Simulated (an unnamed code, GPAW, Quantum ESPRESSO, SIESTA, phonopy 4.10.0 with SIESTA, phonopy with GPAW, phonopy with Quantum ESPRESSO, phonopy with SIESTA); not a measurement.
# CaTa (Pm-3m): frozen phonons in the unit cell, part 3 of 3

Wanted: relaxed cell and Γ modes of CaTa (Pm-3m), from more than one program.

Quantum ESPRESSO 7.5; DFT PBE, scalar-relativistic, plane waves, JTH PAW pseudopotentials (first level; the others are named where they enter).

So far, highest optical zone-centre mode (no LO-TO term) (cm⁻¹): step 5 (force constants by phonopy, Quantum ESPRESSO PBE (own cell)) 202; step 8 (force constants by phonopy, GPAW PBE (own cell)) 201.

The structure was built from a prototype and need not be the compound's stable phase.

## 12. From forces to phonons, SIESTA PBE TZP (own cell)

Level of this step: DFT PBE, numerical atomic orbitals (TZP), PseudoDojo norm-conserving pseudopotentials converted to PSML (phonopy 4.10.0 with SIESTA).

The input, phonons.py:

```python
import numpy as np
import phonopy

ph = phonopy.load('phonopy_disp.yaml', produce_fc=False, is_nac=False)
f = np.load('forces.npy')
ph.forces = f - f.mean(axis=1, keepdims=True)
ph.produce_force_constants()
ph.symmetrize_force_constants()
ph.run_qpoints([[0, 0, 0]])
print('THz', np.round(ph.qpoints.frequencies[0], 3))
ph.set_irreps([0, 0, 0], degeneracy_tolerance=0.05)
ph.show_irreps()
```

Command:

```console
> python phonons.py
```

What it wrote:

```text
THz [-0.     0.     0.     6.501  6.501  6.501]

-------------------------------
  Irreducible representations
-------------------------------
q-point: [0. 0. 0.]
Point group: m-3m
Point group at q-point: m-3m

Original rotation matrices:

     1         2         3         4         5         6
 --------  --------  --------  --------  --------  --------
  1  0  0  -1  0  0   0 -1  0   0  1  0  -1  0  0   1  0  0
  0  1  0   0 -1  0   1  0  0  -1  0  0   0 -1  0   0  1  0
  0  0  1   0  0 -1   0  0  1   0  0 -1   0  0  1   0  0 -1

     7         8         9        10        11        12
 --------  --------  --------  --------  --------  --------
[...]
13        14        15        16        17        18
 --------  --------  --------  --------  --------  --------
[...]
37        38        39        40        41        42
[...]
43        44        45        46        47        48
[...]
Transformation matrix:

 1.000  0.000  0.000
 0.000  1.000  0.000
 0.000  0.000  1.000

[...]
C4        S4       C4^2       sgh       C2        sgd
[...]
C4^2       sgh       C2        sgd       C3        S6
[...]
C2        sgd       C3        S6        C4        S4
[...]
C3        S6        C2        sgd       C3        S6
[...]
C4        S4        C3        S6        C4        S4
[...]
C3        S6        C2        sgd       C3        S6
 --------  --------  --------  --------  --------  --------
[...]
C2        sgd       C3        S6        C4        S4
 --------  --------  --------  --------  --------  --------
[...]
0  0 -1   0  0  1   0  0 -1   0  0  1   0  0 -1   0  0  1
  0 -1  0   0  1  0  -1  0  0   1  0  0   0  1  0   0 -1  0

Character table:

  1 (  -0.000): T1u
    ( 3,   0.0) ( 3, 180.0) ( 1,   0.0) ( 1, 180.0) ( 1, 180.0) ( 1,   0.0)
    ( 1,   0.0) ( 1, 180.0) ( 1, 180.0) ( 1,   0.0) ( 1, 180.0) ( 1,   0.0)
    ( 1, 180.0) ( 1,   0.0) ( 1, 180.0) ( 1,   0.0) ( 0,   0.0) ( 0,   0.0)
[...]
4 (   6.501): T1u
[...]
( 0,   0.0) ( 0,   0.0) ( 1, 180.0) ( 1,   0.0) ( 0,   0.0) ( 0,   0.0)
    ( 1, 180.0) ( 1,   0.0) ( 0,   0.0) ( 0,   0.0) ( 1,   0.0) ( 1, 180.0)
```

Worked out from the results:

```yaml
highest_optical_zone_centre_mode_no_lo_to_term: 216.8 cm⁻¹
lowest_optical_zone_centre_mode: 216.8 cm⁻¹
```

No LO-TO term; unit eigenvectors of the mass-weighted matrix. The modes at Γ (shares of kinetic energy by element, %):

```
mode  frequency (cm⁻¹)  symmetry  Ca %  Ta %
   1               0.0       T1u    18    82
   2               0.0       T1u    18    82
   3               0.0       T1u    18    82
   4             216.8       T1u    82    18
   5             216.8       T1u    82    18
   6             216.8       T1u    82    18
```

The highest optical mode goes from 202 cm⁻¹ in the first level to 217 cm⁻¹, in a cell 12.6 % larger.

## 13. The two compared: Quantum ESPRESSO PBE JTH PAW 40 (own cell) and SIESTA PBE TZP (own cell)

Numbers from this step:

```yaml
root_mean_square_difference: 14.91 cm⁻¹
largest_difference: 14.91 cm⁻¹
```

Optical modes, paired by symmetry label. Frequencies side by side, by row:

```
q (reciprocal lattice)  mode  Quantum ESPRESSO PBE JTH PAW 40 (own cell) (cm⁻¹)  SIESTA PBE TZP (own cell) (cm⁻¹)
                 0 0 0     4                                              201.9                             216.8
                 0 0 0     5                                              201.9                             216.8
                 0 0 0     6                                              201.9                             216.8
```

The largest difference on the solved modes is 14.9 cm⁻¹, 7.4 % of the first level's highest frequency, on a mode that goes from 202 to 217 cm⁻¹.

## 14. Forces on displaced atoms, GPAW PBE szp(dzp)

Atomic orbitals (szp(dzp)) on a grid make a smaller and less complete basis than plane waves.

This step: DFT PBE, scalar-relativistic, numerical atomic orbitals (szp(dzp)), GPAW PAW setups (GPAW 26.7.0).

The input, forces.py:

```python
import os
import numpy as np
from ase.io import read, write
from gpaw import GPAW, FermiDirac
from glob import glob
from ase.parallel import parprint, world

def calculator(label):
    return GPAW(mode='lcao', basis='szp(dzp)', h=0.14, xc='PBE', kpts={'size': (12, 12, 12), 'gamma': True},
                occupations=FermiDirac(0.1), convergence={'density': 1e-7}, maxiter=200, txt=label + '.txt')

forces = []
for name in sorted(glob('POSCAR-*')):
    atoms = read(name, format='vasp')
    atoms.calc = calculator(name.replace('POSCAR', 'disp'))
    forces.append(atoms.get_forces())
    parprint(name, 'energy', round(atoms.get_potential_energy(), 6), 'eV  largest force', round(float(abs(forces[-1]).max()), 5), 'eV/A', flush=True)
if world.rank == 0:
    np.save('forces.npy', np.array(forces))
```

The input, POSCAR:

```
Ca Ta
 1.0000000000000000
     3.6593027999999985    0.0000000000000000    0.0000000000000000
     0.0000000000000000    3.6593027999999985    0.0000000000000000
     0.0000000000000000    0.0000000000000000    3.6593027999999985
 Ca  Ta 
   1   1
Direct
  0.0000000000000000  0.0000000000000000  0.0000000000000000
  0.5000000000000000  0.5000000000000000  0.5000000000000000
```

The input, displace.py:

```python
import phonopy
from phonopy.interface.calculator import read_crystal_structure, write_supercells_with_displacements

cell, info = read_crystal_structure('POSCAR', interface_mode='vasp')
ph = phonopy.Phonopy(cell, supercell_matrix=[1, 1, 1], primitive_matrix='P')
ph.generate_displacements(distance=0.02)
write_supercells_with_displacements('vasp', ph.supercell, ph.supercells_with_displacements)
ph.save('phonopy_disp.yaml')
print(len(ph.supercells_with_displacements), 'displaced supercells of', len(ph.supercell), 'atoms')
```

Command:

```console
> python displace.py
> mpirun -n 4 gpaw python forces.py
```

What it wrote:

```text
POSCAR-001 energy -8.631832 eV  largest force 0.10639 eV/A
```

The run was cut off at its time limit.

The time allotted to this level ran out, so this level gives no phonons.

## 15. All levels side by side

Results are set side by side.

Optical modes at the zone centre, no LO-TO term. Levels:

```
                                     level  volume (Å³/atom)  highest (cm⁻¹)  median (cm⁻¹)  lowest optical (cm⁻¹)  imaginary modes
Quantum ESPRESSO PBE JTH PAW 40 (own cell)              24.5           201.9          201.9                  201.9                0
                   GPAW PBE 500 (own cell)             24.69           200.9          200.9                  200.9                0
                 SIESTA PBE TZP (own cell)             27.59           216.8          216.8                  216.8                0
```

The highest mode spans 200.9 to 216.8 cm⁻¹ over the rows.

## 16. What came out

```yaml
space_group_after_relaxation: Pm-3m
highest_and_lowest_optical_mode_quantum_espresso_pbe_jth_paw_40_own_cell: 202 and 202 cm⁻¹
highest_and_lowest_optical_mode_gpaw_pbe_500_own_cell: 201 and 201 cm⁻¹
highest_and_lowest_optical_mode_siesta_pbe_tzp_own_cell: 217 and 217 cm⁻¹
highest_optical_zone_centre_mode_no_lo_to_term_first_level: 201.9 cm⁻¹
```

**Reading.** With Quantum ESPRESSO PBE the optical modes of CaTa at the zone centre lie at 202 cm⁻¹, so it is stable at Γ. Each in its own relaxed cell, GPAW PBE 500 misses Quantum ESPRESSO PBE JTH PAW 40 by 0.53 %, and SIESTA PBE TZP, the farthest, misses it by 7.4 % of its highest frequency (root mean square). GPAW PBE 500 (own cell) and SIESTA PBE TZP (own cell) stand 7.9 % apart by the same measure. Where modes are paired by rank, a crossing of modes can hide larger changes than these shares show. No phonons were obtained from GPAW PBE szp(dzp). No row of the table has an imaginary mode at the zone centre; other wavevectors were not solved. These are harmonic frequencies at zero temperature: anharmonic shifts and linewidths and thermal expansion are left out. Spin-orbit coupling is left out, which can matter for the heavy elements here. In a metal the frequencies hang on the k mesh and the smearing, most of all near Kohn anomalies. The runs are without spin polarisation, although the cell has an odd electron count or an open d or f shell, so a magnetic state was not tested. The structure is a hypothetical one, built on a prototype. The electrons are smeared by 0.1 eV in the forces, which acts like an electron temperature; in a metal or semimetal, modes can move by several per cent with it and with the k mesh.

[Host names and launcher messages were left out of these logs when they were recorded.]

[Logs are printed without paths, hosts, clocks, repeated set-up lines and the standing remarks that a program may print on its own settings, such as how far it seeks lower states.]

[Hosts, paths, dates, database ids (printed as entryN), source tags and the programs' standing remarks are cut or masked in the printed files.]
